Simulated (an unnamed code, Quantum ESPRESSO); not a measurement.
**SrVO3 (Pm-3m): zone-centre phonons**

Aim: the zone-centre modes of SrVO3 (Pm-3m).

Program: Quantum ESPRESSO 7.5. Level of theory: DFT LDA, scalar-relativistic, plane waves, PseudoDojo norm-conserving pseudopotentials. Results are calculated unless marked as measured.

## (1) Set-up

The structure is cubic, space group Pm-3m (No. 221). Conventional cell: a = 3.841 Å, b = 3.841 Å, c = 3.841 Å, α = 90.00°, β = 90.00°, γ = 90.00°. Sr has 12 O at 2.72 Å nearest. Nearest to V lie 6 O at 1.92 Å. O has 2 V at 1.92 Å and 4 Sr at 2.72 Å nearest. Farther neighbours and most contacts between anions are not listed.

## (2) A first look

A cheap run with smearing and empty bands tells whether the crystal has a gap, which decides between fixed occupations and smearing later on.

probe.in

```
&CONTROL
  calculation = 'scf'
  prefix      = 'x'
  outdir      = './tmp'
  pseudo_dir  = './pseudo'
  tprnfor     = .true.
  tstress     = .true.
  verbosity   = 'high'
/
&SYSTEM
  ibrav                     = 1
  celldm(1)                 = 7.25824907
  nat                       = 5
  ntyp                      = 3
  ecutwfc                   = 84.0
  occupations               = 'smearing'
  smearing                  = 'gaussian'
  degauss                   = 0.01
  nspin                     = 2
  starting_magnetization(2) = 0.154
/
&ELECTRONS
  conv_thr         = 1.0d-07
  mixing_beta      = 0.4
  electron_maxstep = 100
/
ATOMIC_SPECIES
 Sr     87.6200  Sr.upf
 V      50.9415  V.upf
 O      15.9990  O.upf
ATOMIC_POSITIONS crystal
 Sr     0.500000000   0.500000000   0.500000000
 V      0.000000000   0.000000000   0.000000000
 O      0.500000000   0.000000000   0.000000000
 O      0.000000000   0.500000000   0.000000000
 O      0.000000000   0.000000000   0.500000000
K_POINTS automatic
 6 6 6 0 0 0
```

Started as:

```
$ OMP_NUM_THREADS=1 mpirun -n 4 pw.x -nk 4 -in probe.in > probe.out
```

Log:

```text
[banners, grids, parts of the stress and lines that vanish by symmetry left out]
Program PWSCF v.7.5
     bravais-lattice index     =            1
     lattice parameter (alat)  =       7.2582  a.u.
[...]
kinetic-energy cutoff     =      84.0000  Ry
     charge density cutoff     =     336.0000  Ry
     scf convergence threshold =      1.0E-07
[...]
Exchange-correlation= SLA  PW   NOGX NOGC
                           (   1   4   0   0   0   0   0)
[...]
48 Sym. Ops., with inversion, found
[...]
(     0          1          0      )
                  (     0          0          1      )
[...]
(  0.0000000  1.0000000  0.0000000 )
                  (  0.0000000  0.0000000  1.0000000 )
[...]
(     0         -1          0      )
[...]
atom   3 (R=0.206)  charge=  5.3023  magn= -0.0000
     atom   4 (R=0.206)  charge=  5.3023  magn= -0.0000
     atom   5 (R=0.206)  charge=  5.3023  magn= -0.0000
     End of self-consistent calculation
[...]
the Fermi energy is    12.1438 ev
!    total energy              =    -315.70871102 Ry
[...]
convergence has been achieved in  17 iterations
[...]
atom    1 type  1   force =     0.00000000    0.00000000    0.00000000
     atom    2 type  2   force =     0.00000000    0.00000000    0.00000000
     atom    3 type  3   force =     0.00000000    0.00000000    0.00000000
     atom    4 type  3   force =     0.00000000    0.00000000    0.00000000
     atom    5 type  3   force =     0.00000000    0.00000000    0.00000000
[...]
Total force =     0.000000     Total SCF correction =     0.000000
[...]
total   stress  (Ry/bohr**3)                   (kbar)     P=     -107.93
[...]
XML data file, charge density, pseudopotentials, collected wavefunctions

   JOB DONE.

[key lines of the parts left out:]
total magnetization       =    -0.00 Bohr mag/cell
```

The job ended after 27 s (4 MPI ranks of Arm Neoverse V2, shared host; 1.8 min of CPU time).

Read from the output:

* volume per atom: 11.33 Å³
* pressure: -10.79 GPa
* gap on the k-mesh: 0 eV
* site moments: 0, -0.0014, 0, 0, 0 μB

No gap opens on this mesh, so smearing is kept; the start stands at -11 GPa.

## (3) Relaxing the cell and atoms

The relaxation runs at a cutoff a fifth above that of the response, since stress converges more slowly with the basis than frequencies do. Forces and stress are brought to rest with tight thresholds.

relax.in

```
&CONTROL
  calculation   = 'vc-relax'
  prefix        = 'x'
  outdir        = './tmp'
  pseudo_dir    = './pseudo'
  tprnfor       = .true.
  tstress       = .true.
  forc_conv_thr = 2.0d-05
  etot_conv_thr = 1.0d-07
  nstep         = 40
/
&SYSTEM
  ibrav       = 1
  celldm(1)   = 7.25824907
  nat         = 5
  ntyp        = 3
  ecutwfc     = 101
  occupations = 'smearing'
  smearing    = 'mv'
  degauss     = 0.02
/
&ELECTRONS
  conv_thr         = 1.0d-11
  mixing_beta      = 0.7
  electron_maxstep = 100
/
&IONS
/
&CELL
  press_conv_thr = 0.2
/
ATOMIC_SPECIES
 Sr     87.6200  Sr.upf
 V      50.9415  V.upf
 O      15.9990  O.upf
ATOMIC_POSITIONS crystal
 Sr     0.500000000   0.500000000   0.500000000
 V      0.000000000   0.000000000   0.000000000
 O      0.500000000   0.000000000   0.000000000
 O      0.000000000   0.500000000   0.000000000
 O      0.000000000   0.000000000   0.500000000
K_POINTS automatic
 8 8 8 0 0 0
```

Started as:

```
$ OMP_NUM_THREADS=1 mpirun -n 4 pw.x -nk 4 -in relax.in > relax.out
```

Log:

```text
[banners, grids, parts of the stress and lines that vanish by symmetry left out]
[banner, memory and clock lines left out]
Program PWSCF v.7.5

[...]
kinetic-energy cutoff     =     101.0000  Ry
     charge density cutoff     =     404.0000  Ry
     scf convergence threshold =      1.0E-11
[...]
energy convergence thresh.=      1.0E-07
     force convergence thresh. =      2.0E-05
     press convergence thresh. =      2.0E-01
     Exchange-correlation= SLA  PW   NOGX NOGC
                           (   1   4   0   0   0   0   0)
[...]
48 Sym. Ops., with inversion, found
[...]
number of k points=    35  Marzari-Vanderbilt smearing, width (Ry)=  0.0200
[...]
End of self-consistent calculation
[...]
the Fermi energy is    12.2743 ev
!    total energy              =    -315.70981574 Ry
[...]
convergence has been achieved in  14 iterations
[...]
atom    1 type  1   force =     0.00000000    0.00000000    0.00000000
     atom    2 type  2   force =     0.00000000    0.00000000    0.00000000
     atom    3 type  3   force =     0.00000000    0.00000000    0.00000000
     atom    4 type  3   force =     0.00000000    0.00000000    0.00000000
     atom    5 type  3   force =     0.00000000    0.00000000    0.00000000
     Total force =     0.000000     Total SCF correction =     0.000000
[...]
total   stress  (Ry/bohr**3)                   (kbar)     P=     -108.61
[...]
number of bfgs steps    =   0
[...]
CELL_PARAMETERS (alat=  7.25824907)
[...]
ATOMIC_POSITIONS (crystal)
Sr               0.5000000000        0.5000000000        0.5000000000
V                0.0000000000        0.0000000000        0.0000000000
O                0.5000000000        0.0000000000        0.0000000000
O                0.0000000000        0.5000000000        0.0000000000
[...]
New effective cutoffs (rho, wfc):  419.24  104.82
[...]
End of self-consistent calculation
[...]
the Fermi energy is    13.2986 ev
!    total energy              =    -315.71789231 Ry
[...]
convergence has been achieved in   9 iterations
[...]
atom    1 type  1   force =     0.00000000    0.00000000    0.00000000
     atom    2 type  2   force =     0.00000000    0.00000000    0.00000000
     atom    3 type  3   force =     0.00000000    0.00000000    0.00000000
     atom    4 type  3   force =     0.00000000    0.00000000    0.00000000
     atom    5 type  3   force =     0.00000000    0.00000000    0.00000000
     Total force =     0.000000     Total SCF correction =     0.000000
[...]
total   stress  (Ry/bohr**3)                   (kbar)     P=       -0.06
[...]
number of bfgs steps    =   1
[...]
small trust_radius: resetting bfgs history
[...]
CELL_PARAMETERS (alat=  7.25824907)
[...]
ATOMIC_POSITIONS (crystal)
[...]
New effective cutoffs (rho, wfc):  419.25  104.83
[...]
End of self-consistent calculation
[...]
the Fermi energy is    13.2991 ev
!    total energy              =    -315.71789231 Ry
[...]
convergence has been achieved in   5 iterations
[...]
atom    1 type  1   force =     0.00000000    0.00000000    0.00000000
     atom    2 type  2   force =     0.00000000    0.00000000    0.00000000
     atom    3 type  3   force =     0.00000000    0.00000000    0.00000000
     atom    4 type  3   force =     0.00000000    0.00000000    0.00000000
     atom    5 type  3   force =     0.00000000    0.00000000    0.00000000
     Total force =     0.000000     Total SCF correction =     0.000000
[...]
total   stress  (Ry/bohr**3)                   (kbar)     P=        0.01
[...]
bfgs converged in   3 scf cycles and   2 bfgs steps
[...]
End of BFGS Geometry Optimization
     Final enthalpy           =    -315.7178923106 Ry
     File ./tmp/x.bfgs deleted, as requested
[...]
CELL_PARAMETERS (alat=  7.25824907)
[...]
ATOMIC_POSITIONS (crystal)
[...]
O                0.0000000000        0.5000000000        0.0000000000
O                0.0000000000        0.0000000000        0.5000000000
[...]
Final scf calculation at the relaxed structure.
[...]
kinetic-energy cutoff     =     101.0000  Ry
     charge density cutoff     =     404.0000  Ry
     scf convergence threshold =      1.0E-13
[...]
press convergence thresh. =      2.0E-01
     Exchange-correlation= SLA  PW   NOGX NOGC
                           (   1   4   0   0   0   0   0)
[...]
48 Sym. Ops., with inversion, found
[...]
number of k points=    35  Marzari-Vanderbilt smearing, width (Ry)=  0.0200
[...]
End of self-consistent calculation
[...]
the Fermi energy is    13.2991 ev
!    total energy              =    -315.71788479 Ry
[...]
convergence has been achieved in  21 iterations
[...]
atom    1 type  1   force =     0.00000000    0.00000000    0.00000000
     atom    2 type  2   force =     0.00000000    0.00000000    0.00000000
     atom    3 type  3   force =     0.00000000    0.00000000    0.00000000
     atom    4 type  3   force =     0.00000000    0.00000000    0.00000000
     atom    5 type  3   force =     0.00000000    0.00000000    0.00000000
     Total force =     0.000000     Total SCF correction =     0.000000
[...]
total   stress  (Ry/bohr**3)                   (kbar)     P=        0.00
[...]
XML data file, charge density, pseudopotentials, collected wavefunctions
```

It took 90 s on 4 MPI ranks; 6 min of CPU time.

The steps of the relaxation:

| step | energy less that of the first step (eV) | largest force (eV/Å) | pressure (GPa) | volume (Å³) |
| --- | --- | --- | --- | --- |
| 1 | 0.0000 | 0.0000 | -10.86 | 56.66 |
| 2 | -0.1099 | 0.0000 | -0.01 | 53.58 |
| 3 | -0.1099 | 0.0000 | 0.00 | 53.58 |
| 4 | -0.1098 | 0.0000 | 0.00 | 53.58 |

| conventional cell, symmetrised | before | after | change |
| --- | --- | --- | --- |
| a (Å) | 3.841 | 3.770 | -1.8 % |
| b (Å) | 3.841 | 3.770 | -1.8 % |
| c (Å) | 3.841 | 3.770 | -1.8 % |
| volume (Å³/atom) | 11.33 | 10.72 | -5.4 % |

The relaxed structure:

```
CELL_PARAMETERS angstrom
3.76997 0.00000 0.00000
0.00000 3.76997 0.00000
0.00000 0.00000 3.76997
ATOMIC_POSITIONS crystal
Sr 0.50000 0.50000 0.50000
V 0.00000 0.00000 0.00000
O 0.50000 0.00000 0.00000
O 0.00000 0.50000 0.00000
O 0.00000 0.00000 0.50000
```

The last row of the table of steps is pw.x's closing run on a basis chosen anew for the final cell, so its energy can jump.

This step gave:

```yaml
volume_per_atom: 10.72 Å³
pressure: 0 GPa
```

The volume changes by -5.4 % from the cell with which this run began.

## (4) Ground state

Perturbation theory inherits every error of the wavefunctions, so the threshold is set near the limit of the arithmetic. Smearing stays on, as the first look found no gap above 0.3 eV.

scf.in

```
&CONTROL
  calculation = 'scf'
  prefix      = 'x'
  outdir      = './tmp'
  pseudo_dir  = './pseudo'
  tprnfor     = .true.
  tstress     = .true.
/
&SYSTEM
  ibrav       = 1
  celldm(1)   = 7.12420507
  nat         = 5
  ntyp        = 3
  ecutwfc     = 84.0
  occupations = 'smearing'
  smearing    = 'mv'
  degauss     = 0.02
/
&ELECTRONS
  conv_thr         = 1.0d-12
  mixing_beta      = 0.7
  electron_maxstep = 100
/
ATOMIC_SPECIES
 Sr     87.6200  Sr.upf
 V      50.9415  V.upf
 O      15.9990  O.upf
ATOMIC_POSITIONS crystal
 Sr     0.500000000   0.500000000   0.500000000
 V      0.000000000   0.000000000   0.000000000
 O      0.500000000   0.000000000   0.000000000
 O      0.000000000   0.500000000   0.000000000
 O      0.000000000   0.000000000   0.500000000
K_POINTS automatic
 8 8 8 0 0 0
```

Started as:

```
$ OMP_NUM_THREADS=1 mpirun -n 4 pw.x -nk 4 -in scf.in > scf.out
```

Log:

```text
[banners, grids, parts of the stress and lines that vanish by symmetry left out]
[banner, memory and clock lines left out]
Program PWSCF v.7.5

[...]
kinetic-energy cutoff     =      84.0000  Ry
     charge density cutoff     =     336.0000  Ry
     scf convergence threshold =      1.0E-12
[...]
Exchange-correlation= SLA  PW   NOGX NOGC
                           (   1   4   0   0   0   0   0)
[...]
48 Sym. Ops., with inversion, found
[...]
number of k points=    35  Marzari-Vanderbilt smearing, width (Ry)=  0.0200
[...]
End of self-consistent calculation
[...]
the Fermi energy is    13.2991 ev
!    total energy              =    -315.71781354 Ry
[...]
convergence has been achieved in  16 iterations
[...]
atom    1 type  1   force =     0.00000000    0.00000000    0.00000000
     atom    2 type  2   force =     0.00000000    0.00000000    0.00000000
     atom    3 type  3   force =     0.00000000    0.00000000    0.00000000
     atom    4 type  3   force =     0.00000000    0.00000000    0.00000000
     atom    5 type  3   force =     0.00000000    0.00000000    0.00000000
     Total force =     0.000000     Total SCF correction =     0.000000
[...]
total   stress  (Ry/bohr**3)                   (kbar)     P=       -0.43
[...]
XML data file, charge density, pseudopotentials, collected wavefunctions
```

Wall time 24 s (4 MPI ranks); 97 s of CPU time.

Numbers from this step:

```
pressure : -0.04300 GPa
```

The cell stands at -0.043 GPa, close enough for phonons.

[end of part 1 of 3]

[Host names and launcher messages were left out of these logs when they were recorded.]

[Logs are printed without paths, hosts, clocks, repeated set-up lines and the standing remarks that a program may print on its own settings, such as how far it seeks lower states.]

[Hosts, paths, dates, database ids (printed as entryN), source tags and the programs' standing remarks are cut or masked in the printed files.]
